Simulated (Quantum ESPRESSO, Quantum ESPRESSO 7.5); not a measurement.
**1T-ZrS2, 1 layer: k-mesh convergence**

Wanted: the cheapest sound input for 1T-ZrS2, 1 layer, from a series that sets result against time.

Method: plane-wave DFT, PBE, GBRV ultrasoft pseudopotentials, in Quantum ESPRESSO 7.5.

## Step 1: The structure

The cell holds 3 atoms: 2 S and 1 Zr. Its edges and angles: a = 3.680 Å, b = 3.680 Å, c = 20.151 Å, α = 90.0°, β = 90.0°, γ = 120.0°. It derives from ZrS2. Vacuum lies along c.

## Step 2: Ground state: 20×20×1 points

The first run is the reference of the series.

Input file c0.in:

```
&control
  prefix = 'c0'
  outdir = './out'
  pseudo_dir = './pseudo'
  calculation = 'scf'
  tprnfor = .true.
/
&system
  ibrav = 0
  nat = 3
  ntyp = 2
  ecutwfc = 40
  ecutrho = 200
  occupations = 'smearing'
  smearing = 'fd'
  degauss = 0.004
  assume_isolated = 'esm'
  esm_bc = 'bc1'
/
&electrons
  conv_thr = 1e-07
  mixing_beta = 0.4
  electron_maxstep = 120
  mixing_mode = 'local-TF'
/
ATOMIC_SPECIES
  S   32.0600  s_pbe_v1.4.uspp.F.UPF
  Zr  91.2240  zr_pbe_v1.uspp.F.UPF
CELL_PARAMETERS angstrom
  3.68000000000000 0.00000000000000 0.00000000000000
  -1.84000000000000 3.18697348592673 0.00000000000000
  0.00000000000000 0.00000000000000 20.15080413016529
ATOMIC_POSITIONS crystal
  S   0.666666666667 0.333333333333 -0.078180605345
  Zr  0.000000000000 0.000000000000 0.000000000000
  S   0.333333333333 0.666666666667 0.078180605345
K_POINTS automatic
  20 20 1 0 0 0
```

Command:

```sh
OMP_NUM_THREADS=1 mpirun -n 4 pw.x -nk 4 -in c0.in > c0.out
```

Output:

```text
Program PWSCF v.7.5 starts
[citation notice left out]

     Parallel version (MPI & OpenMP), running on       4 processor cores
     Number of MPI processes:                 4
     Threads/MPI process:                     1

     MPI processes distributed on     1 nodes
[...]
Current dimensions of program PWSCF are:
     Max number of different atomic species (ntypx) = 10
     Max number of k-points (npk) =  40000
     Max angular momentum in pseudopotentials (lmaxx) =  4
     Message from routine setup:
     using ibrav=0 with symmetry is DISCOURAGED, use correct ibrav instead

     K-points division:     npool     =       4
     Subspace diagonalization in iterative solution of the eigenvalue problem:
     a serial algorithm will be used

     G-vector sticks info
     --------------------
     sticks:   dense  smooth     PW     G-vecs:    dense   smooth      PW
     Sum         673     517    163                76287    54141    8933

     Using Slab Decomposition

     bravais-lattice index     =            0
     lattice parameter (alat)  =       6.9542  a.u.
     unit-cell volume          =    1594.8331 (a.u.)^3
     number of atoms/cell      =            3
     number of atomic types    =            2
     number of electrons       =        24.00
     number of Kohn-Sham states=           16
     kinetic-energy cutoff     =      40.0000  Ry
     charge density cutoff     =     200.0000  Ry
     scf convergence threshold =      1.0E-07
     mixing beta               =       0.4000
     number of iterations used =            8  local-TF  mixing
     Exchange-correlation= SLA  PW   PBE  PBE
                           (   1   4   3   4   0   0   0)

     Effective Screening Medium Method
     =================================
     Boundary Conditions: Vacuum-Slab-Vacuum
     total charge in unit cell        =   0.0000
     grid points for fit at edges     =        4

     celldm(1)=   6.954192  celldm(2)=   0.000000  celldm(3)=   0.000000
     celldm(4)=   0.000000  celldm(5)=   0.000000  celldm(6)=   0.000000

     crystal axes: (cart. coord. in units of alat)
               a(1) = (   1.000000   0.000000   0.000000 )
               a(2) = (  -0.500000   0.866025   0.000000 )
               a(3) = (   0.000000   0.000000   5.475762 )

     reciprocal axes: (cart. coord. in units 2 pi/alat)
               b(1) = (  1.000000  0.577350 -0.000000 )
               b(2) = (  0.000000  1.154701  0.000000 )
               b(3) = (  0.000000 -0.000000  0.182623 )

     PseudoPot. # 1 for S  read from file:
     ./pseudo/s_pbe_v1.4.uspp.F.UPF
     Pseudo is Ultrasoft + core correction, Zval =  6.0
     Generated by new atomic code, or converted to UPF format
     Using radial grid of  907 points,  6 beta functions with:
                l(1) =   0
                l(2) =   0
                l(3) =   1
                l(4) =   1
                l(5) =   2
                l(6) =   2
     Q(r) pseudized with  8 coefficients,  rinner =    1.300   1.300   1.300
                                                       1.300   1.300

     PseudoPot. # 2 for Zr read from file:
     ./pseudo/zr_pbe_v1.uspp.F.UPF
     Pseudo is Ultrasoft + core correction, Zval = 12.0
     Generated by new atomic code, or converted to UPF format
     Using radial grid of  887 points,  6 beta functions with:
                l(1) =   0
                l(2) =   0
                l(3) =   1
                l(4) =   1
                l(5) =   2
                l(6) =   2
     Q(r) pseudized with  6 coefficients,  rinner =    1.200   1.200   1.200
                                                       1.200   1.200

     atomic species   valence    mass     pseudopotential
     S                 6.00    32.06000     S ( 1.00)
     Zr               12.00    91.22400     Zr( 1.00)

     12 Sym. Ops., with inversion, found

   Cartesian axes

     site n.     atom                  positions (alat units)
         1        S      tau(   1) = (   0.5000000   0.2886751  -0.4280984  )
         2        Zr     tau(   2) = (   0.0000000   0.0000000   0.0000000  )
         3        S      tau(   3) = (  -0.0000000   0.5773503   0.4280984  )

     number of k points=    44  Fermi-Dirac smearing, width (Ry)=  0.0040
                       cart. coord. in units 2pi/alat
        k(    1) = (   0.0000000   0.0000000   0.0000000), wk =   0.0050000
        k(    2) = (   0.0000000   0.0577350   0.0000000), wk =   0.0300000
        k(    3) = (   0.0000000   0.1154701   0.0000000), wk =   0.0300000
        k(    4) = (   0.0000000   0.1732051   0.0000000), wk =   0.0300000
        k(    5) = (   0.0000000   0.2309401   0.0000000), wk =   0.0300000
        k(    6) = (   0.0000000   0.2886751   0.0000000), wk =   0.0300000
        k(    7) = (   0.0000000   0.3464102   0.0000000), wk =   0.0300000
        k(    8) = (   0.0000000   0.4041452   0.0000000), wk =   0.0300000
        k(    9) = (   0.0000000   0.4618802   0.0000000), wk =   0.0300000
        k(   10) = (   0.0000000   0.5196152   0.0000000), wk =   0.0300000
[...]
k(   44) = (   0.3000000   0.5773503   0.0000000), wk =   0.0300000

     Dense  grid:    76287 G-vectors     FFT dimensions: (  32,  32, 180)

     Smooth grid:    54141 G-vectors     FFT dimensions: (  27,  27, 160)

     Estimated max dynamical RAM per process >     130.26 MB

     Estimated total dynamical RAM >     465.17 MB

     Initial potential from superposition of free atoms

     starting charge      23.9978, renormalised to      24.0000

     negative rho (up, down):  6.126E-02 0.000E+00
     Starting wfcs are   21 randomized atomic wfcs

     total cpu time spent up to now is        2.7 secs

     per-process dynamical memory:    69.5 Mb

     Self-consistent Calculation

     iteration #  1     ecut=    40.00 Ry     beta= 0.40
     Davidson diagonalization with overlap
     ethr =  1.00E-02,  avg # of iterations =  2.0

     negative rho (up, down):  6.107E-02 0.000E+00

     total cpu time spent up to now is        4.1 secs

     total energy              =    -147.60103767 Ry
     estimated scf accuracy    <       0.30668795 Ry

     iteration #  2     ecut=    40.00 Ry     beta= 0.40
[...]
negative rho (up, down):  6.100E-02 0.000E+00

[...]
total energy              =    -147.61803050 Ry
     estimated scf accuracy    <       0.11061999 Ry

     iteration #  3     ecut=    40.00 Ry     beta= 0.40
[...]
negative rho (up, down):  6.147E-02 0.000E+00

[...]
total energy              =    -147.67807569 Ry
     estimated scf accuracy    <       0.04476413 Ry

     iteration #  4     ecut=    40.00 Ry     beta= 0.40
[...]
negative rho (up, down):  6.312E-02 0.000E+00

[...]
total energy              =    -147.69823967 Ry
     estimated scf accuracy    <       0.02532490 Ry

     iteration #  5     ecut=    40.00 Ry     beta= 0.40
[...]
negative rho (up, down):  6.176E-02 0.000E+00

[...]
total energy              =    -147.67836179 Ry
     estimated scf accuracy    <       0.07846147 Ry

     iteration #  6     ecut=    40.00 Ry     beta= 0.40
[...]
negative rho (up, down):  6.176E-02 0.000E+00

[...]
total energy              =    -147.68631496 Ry
     estimated scf accuracy    <       0.04064869 Ry

     iteration #  7     ecut=    40.00 Ry     beta= 0.40
[...]
negative rho (up, down):  6.220E-02 0.000E+00

[...]
total energy              =    -147.68376179 Ry
     estimated scf accuracy    <       0.03994552 Ry

     iteration #  8     ecut=    40.00 Ry     beta= 0.40
[...]
negative rho (up, down):  6.246E-02 0.000E+00

[...]
total energy              =    -147.68138480 Ry
     estimated scf accuracy    <       0.02888522 Ry

     iteration #  9     ecut=    40.00 Ry     beta= 0.40
[...]
negative rho (up, down):  6.240E-02 0.000E+00

[...]
total energy              =    -147.67868809 Ry
     estimated scf accuracy    <       0.01730516 Ry

     iteration # 10     ecut=    40.00 Ry     beta= 0.40
[...]
negative rho (up, down):  6.251E-02 0.000E+00

[...]
total energy              =    -147.67712312 Ry
     estimated scf accuracy    <       0.00769162 Ry

     iteration # 11     ecut=    40.00 Ry     beta= 0.40
[...]
negative rho (up, down):  6.262E-02 0.000E+00

[...]
total energy              =    -147.68292738 Ry
     estimated scf accuracy    <       0.00184927 Ry

     iteration # 12     ecut=    40.00 Ry     beta= 0.40
[...]
negative rho (up, down):  6.275E-02 0.000E+00

[...]
total energy              =    -147.68345617 Ry
     estimated scf accuracy    <       0.00436449 Ry

     iteration # 13     ecut=    40.00 Ry     beta= 0.40
[...]
negative rho (up, down):  6.279E-02 0.000E+00

[...]
total energy              =    -147.67967701 Ry
     estimated scf accuracy    <       0.00450702 Ry

     iteration # 14     ecut=    40.00 Ry     beta= 0.40
[...]
negative rho (up, down):  6.295E-02 0.000E+00

[...]
total energy              =    -147.68380091 Ry
     estimated scf accuracy    <       0.00834095 Ry

[...]
iteration # 22     ecut=    40.00 Ry     beta= 0.40
[...]
negative rho (up, down):  6.366E-02 0.000E+00

[...]
total energy              =    -147.68151191 Ry
     estimated scf accuracy    <       0.00000321 Ry

     iteration # 23     ecut=    40.00 Ry     beta= 0.40
[...]
negative rho (up, down):  6.358E-02 0.000E+00

[...]
total energy              =    -147.68153710 Ry
     estimated scf accuracy    <       0.00000447 Ry

     iteration # 24     ecut=    40.00 Ry     beta= 0.40
[...]
negative rho (up, down):  6.357E-02 0.000E+00

[...]
total energy              =    -147.68153599 Ry
     estimated scf accuracy    <       0.00000142 Ry

     iteration # 25     ecut=    40.00 Ry     beta= 0.40
[...]
negative rho (up, down):  6.358E-02 0.000E+00

[...]
total energy              =    -147.68153546 Ry
     estimated scf accuracy    <       0.00000153 Ry

     iteration # 26     ecut=    40.00 Ry     beta= 0.40
[...]
negative rho (up, down):  6.362E-02 0.000E+00

[...]
total energy              =    -147.68153110 Ry
     estimated scf accuracy    <       0.00000105 Ry

     iteration # 27     ecut=    40.00 Ry     beta= 0.40
[...]
negative rho (up, down):  6.362E-02 0.000E+00

[...]
total energy              =    -147.68153260 Ry
     estimated scf accuracy    <       0.00000013 Ry

     iteration # 28     ecut=    40.00 Ry     beta= 0.40
[...]
negative rho (up, down):  6.362E-02 0.000E+00

[...]
total energy              =    -147.68153096 Ry
     estimated scf accuracy    <       0.00000077 Ry

     iteration # 29     ecut=    40.00 Ry     beta= 0.40
[...]
negative rho (up, down):  6.363E-02 0.000E+00

[...]
End of self-consistent calculation

          k = 0.0000 0.0000 0.0000 (  6707 PWs)   bands (ev):

   -55.6092 -33.5968 -33.4834 -33.4834 -18.6018 -17.7280 -10.0708  -8.5877
    -8.5877  -7.3866  -6.3806  -6.3806  -4.7729  -4.7728  -4.2990  -1.8372

          k = 0.0000 0.0577 0.0000 (  6729 PWs)   bands (ev):

   -55.6088 -33.5957 -33.4890 -33.4847 -18.5791 -17.7276 -10.0387  -8.6687
    -8.5754  -7.3139  -6.5618  -6.4530  -4.7485  -4.6892  -4.2582  -1.9425

          k = 0.0000 0.1155 0.0000 (  6744 PWs)   bands (ev):

   -55.6076 -33.5923 -33.5052 -33.4882 -18.5125 -17.7263  -9.9449  -8.8520
    -8.5415  -7.1633  -6.9993  -6.6265  -4.7584  -4.4829  -4.1281  -2.1551

          k = 0.0000 0.1732 0.0000 (  6744 PWs)   bands (ev):

   -55.6057 -33.5870 -33.5302 -33.4938 -18.4075 -17.7238  -9.7989  -9.0522
    -8.4957  -7.5439  -7.0385  -6.8289  -4.8452  -4.2293  -3.9457  -2.3202

          k = 0.0000 0.2309 0.0000 (  6760 PWs)   bands (ev):

   -55.6034 -33.5807 -33.5612 -33.5008 -18.2731 -17.7187  -9.6287  -9.2134
    -8.4533  -8.1004  -7.0106  -7.0057  -4.9806  -3.9783  -3.7521  -2.3426

          k = 0.0000 0.2887 0.0000 (  6788 PWs)   bands (ev):

   -55.6009 -33.5967 -33.5722 -33.5085 -18.1242 -17.7073  -9.5443  -9.2536
    -8.5852  -8.4313  -7.1431  -7.0862  -5.1344  -3.7532  -3.5610  -2.1884

[...]
the Fermi energy is    -6.0040 ev

!    total energy              =    -147.68152997 Ry
     estimated scf accuracy    <       0.00000008 Ry
     smearing contrib. (-TS)   =      -0.00000148 Ry
     internal energy E=F+TS    =    -147.68152849 Ry

     The total energy is F=E-TS. E is the sum of the following terms:
     one-electron contribution =     438.83804653 Ry
     hartree contribution      =    -223.07720971 Ry
     xc contribution           =     -34.52218470 Ry
     ewald contribution        =    -328.92018062 Ry

     convergence has been achieved in  29 iterations

     negative rho (up, down):  6.363E-02 0.000E+00

     Forces acting on atoms (cartesian axes, Ry/au):

     atom    1 type  1   force =     0.00000000    0.00000000    0.04984513
     atom    2 type  2   force =    -0.00000000    0.00000000    0.00000000
     atom    3 type  1   force =     0.00000000   -0.00000000   -0.04984513

     Total force =     0.070492     Total SCF correction =     0.000833

[...]
=------------------------------------------------------------------------------=
   JOB DONE.
=------------------------------------------------------------------------------=
[...]
```

It took 57 s on 4 MPI ranks of Intel Xeon 6975P-C (Granite Rapids), shared host; peak memory 0.65 GiB.

Numbers from this step:

```
free energy                                                    : -2009.3096 eV
Fermi energy                                                   : -6.004 eV
valence top, on the run's zero                                 : -6.381 eV
conduction bottom, on the run's zero                           : -5.571 eV
gap by band count                                              : 0.8100 eV
vacuum line at the lower end of the cell, over the valence top : 6.381 eV
vacuum line at the upper end of the cell, over the valence top : 6.381 eV
```

Electrostatic potential energy of an electron; zero at the highest filled level of the SCF mesh. The potential energy, planar mean by z:

z (Å), potential energy, planar mean (eV) and a bar from the least value:
```
    -10.0        6.4 ##############################
     -9.5        6.4 ##############################
     -9.0        6.4 ##############################
     -8.5        6.4 ##############################
     -8.0        6.4 ##############################
     -7.5        6.4 ##############################
     -7.0        6.4 ##############################
     -6.5        6.4 ##############################
     -6.0        6.4 ##############################
     -5.5        6.4 ##############################
     -5.0        6.4 ##############################
     -4.5        6.4 ##############################
     -4.0        6.4 ##############################
     -3.5        6.3 ##############################
     -3.0        6.0 ##############################
     -2.5        4.3 ############################
     -2.0       -2.7 ####################
     -1.5       -8.3 #############
     -1.0       -4.2 ##################
     -0.5      -10.1 ###########
      0.0      -20.0 
      0.5      -10.1 ###########
      1.0       -4.2 ##################
      1.5       -8.3 #############
      2.0       -2.7 ####################
      2.5        4.3 ############################
      3.0        6.0 ##############################
      3.5        6.3 ##############################
      4.0        6.4 ##############################
      4.5        6.4 ##############################
      5.0        6.4 ##############################
      5.5        6.4 ##############################
      6.0        6.4 ##############################
      6.5        6.4 ##############################
      7.0        6.4 ##############################
      7.5        6.4 ##############################
      8.0        6.4 ##############################
      8.5        6.4 ##############################
      9.0        6.4 ##############################
      9.5        6.4 ##############################
```

The program's own clock; routines nest. Time by routine:

| routine | wall time (s) | calls |
| --- | --- | --- |
| PWSCF | 55.92 | 1 |
| electrons | 52.93 | 1 |
| c_bands | 33.53 | 29 |
| cegterg | 28.12 | 319 |
| h_psi | 22.09 | 1905 |
| vloc_psi | 18.46 | 1905 |
| fftw | 17.98 | 36932 |
| sum_band | 7.98 | 29 |
| mix_rho | 6.65 | 29 |
| newd | 3.49 | 30 |
| ffts | 2.89 | 3503 |
| calbec | 2.43 | 2268 |
| init_run | 2.32 | 1 |
| h_psi:calbec | 1.93 | 1905 |

The vacuum levels are read from the outermost 0.7 Å of the cell on either side.

The run needed 29 iterations to bring the estimated error under 1e-07 Ry; the largest force on any atom, held or free, is 1.28 eV/Å.

Inside the slab this potential holds the local part of the pseudopotentials, which can be repulsive at the nuclei; only its value in the vacuum has a meaning of its own.

(Continued in part 2 of 3.)

[Logs are printed without paths, hosts, clocks, repeated set-up lines and the standing remarks that a program may print on its own settings, such as how far it seeks lower states.]

[Hosts, paths, dates, database ids (printed as entryN), source tags and the programs' standing remarks are cut or masked in the printed files.]

[Maps of the electrostatic potential energy from the unnamed code leave out the sawtooth potential of an applied field or a dipole correction, so their vacuum need not be flat; planar profiles and work functions include it.]
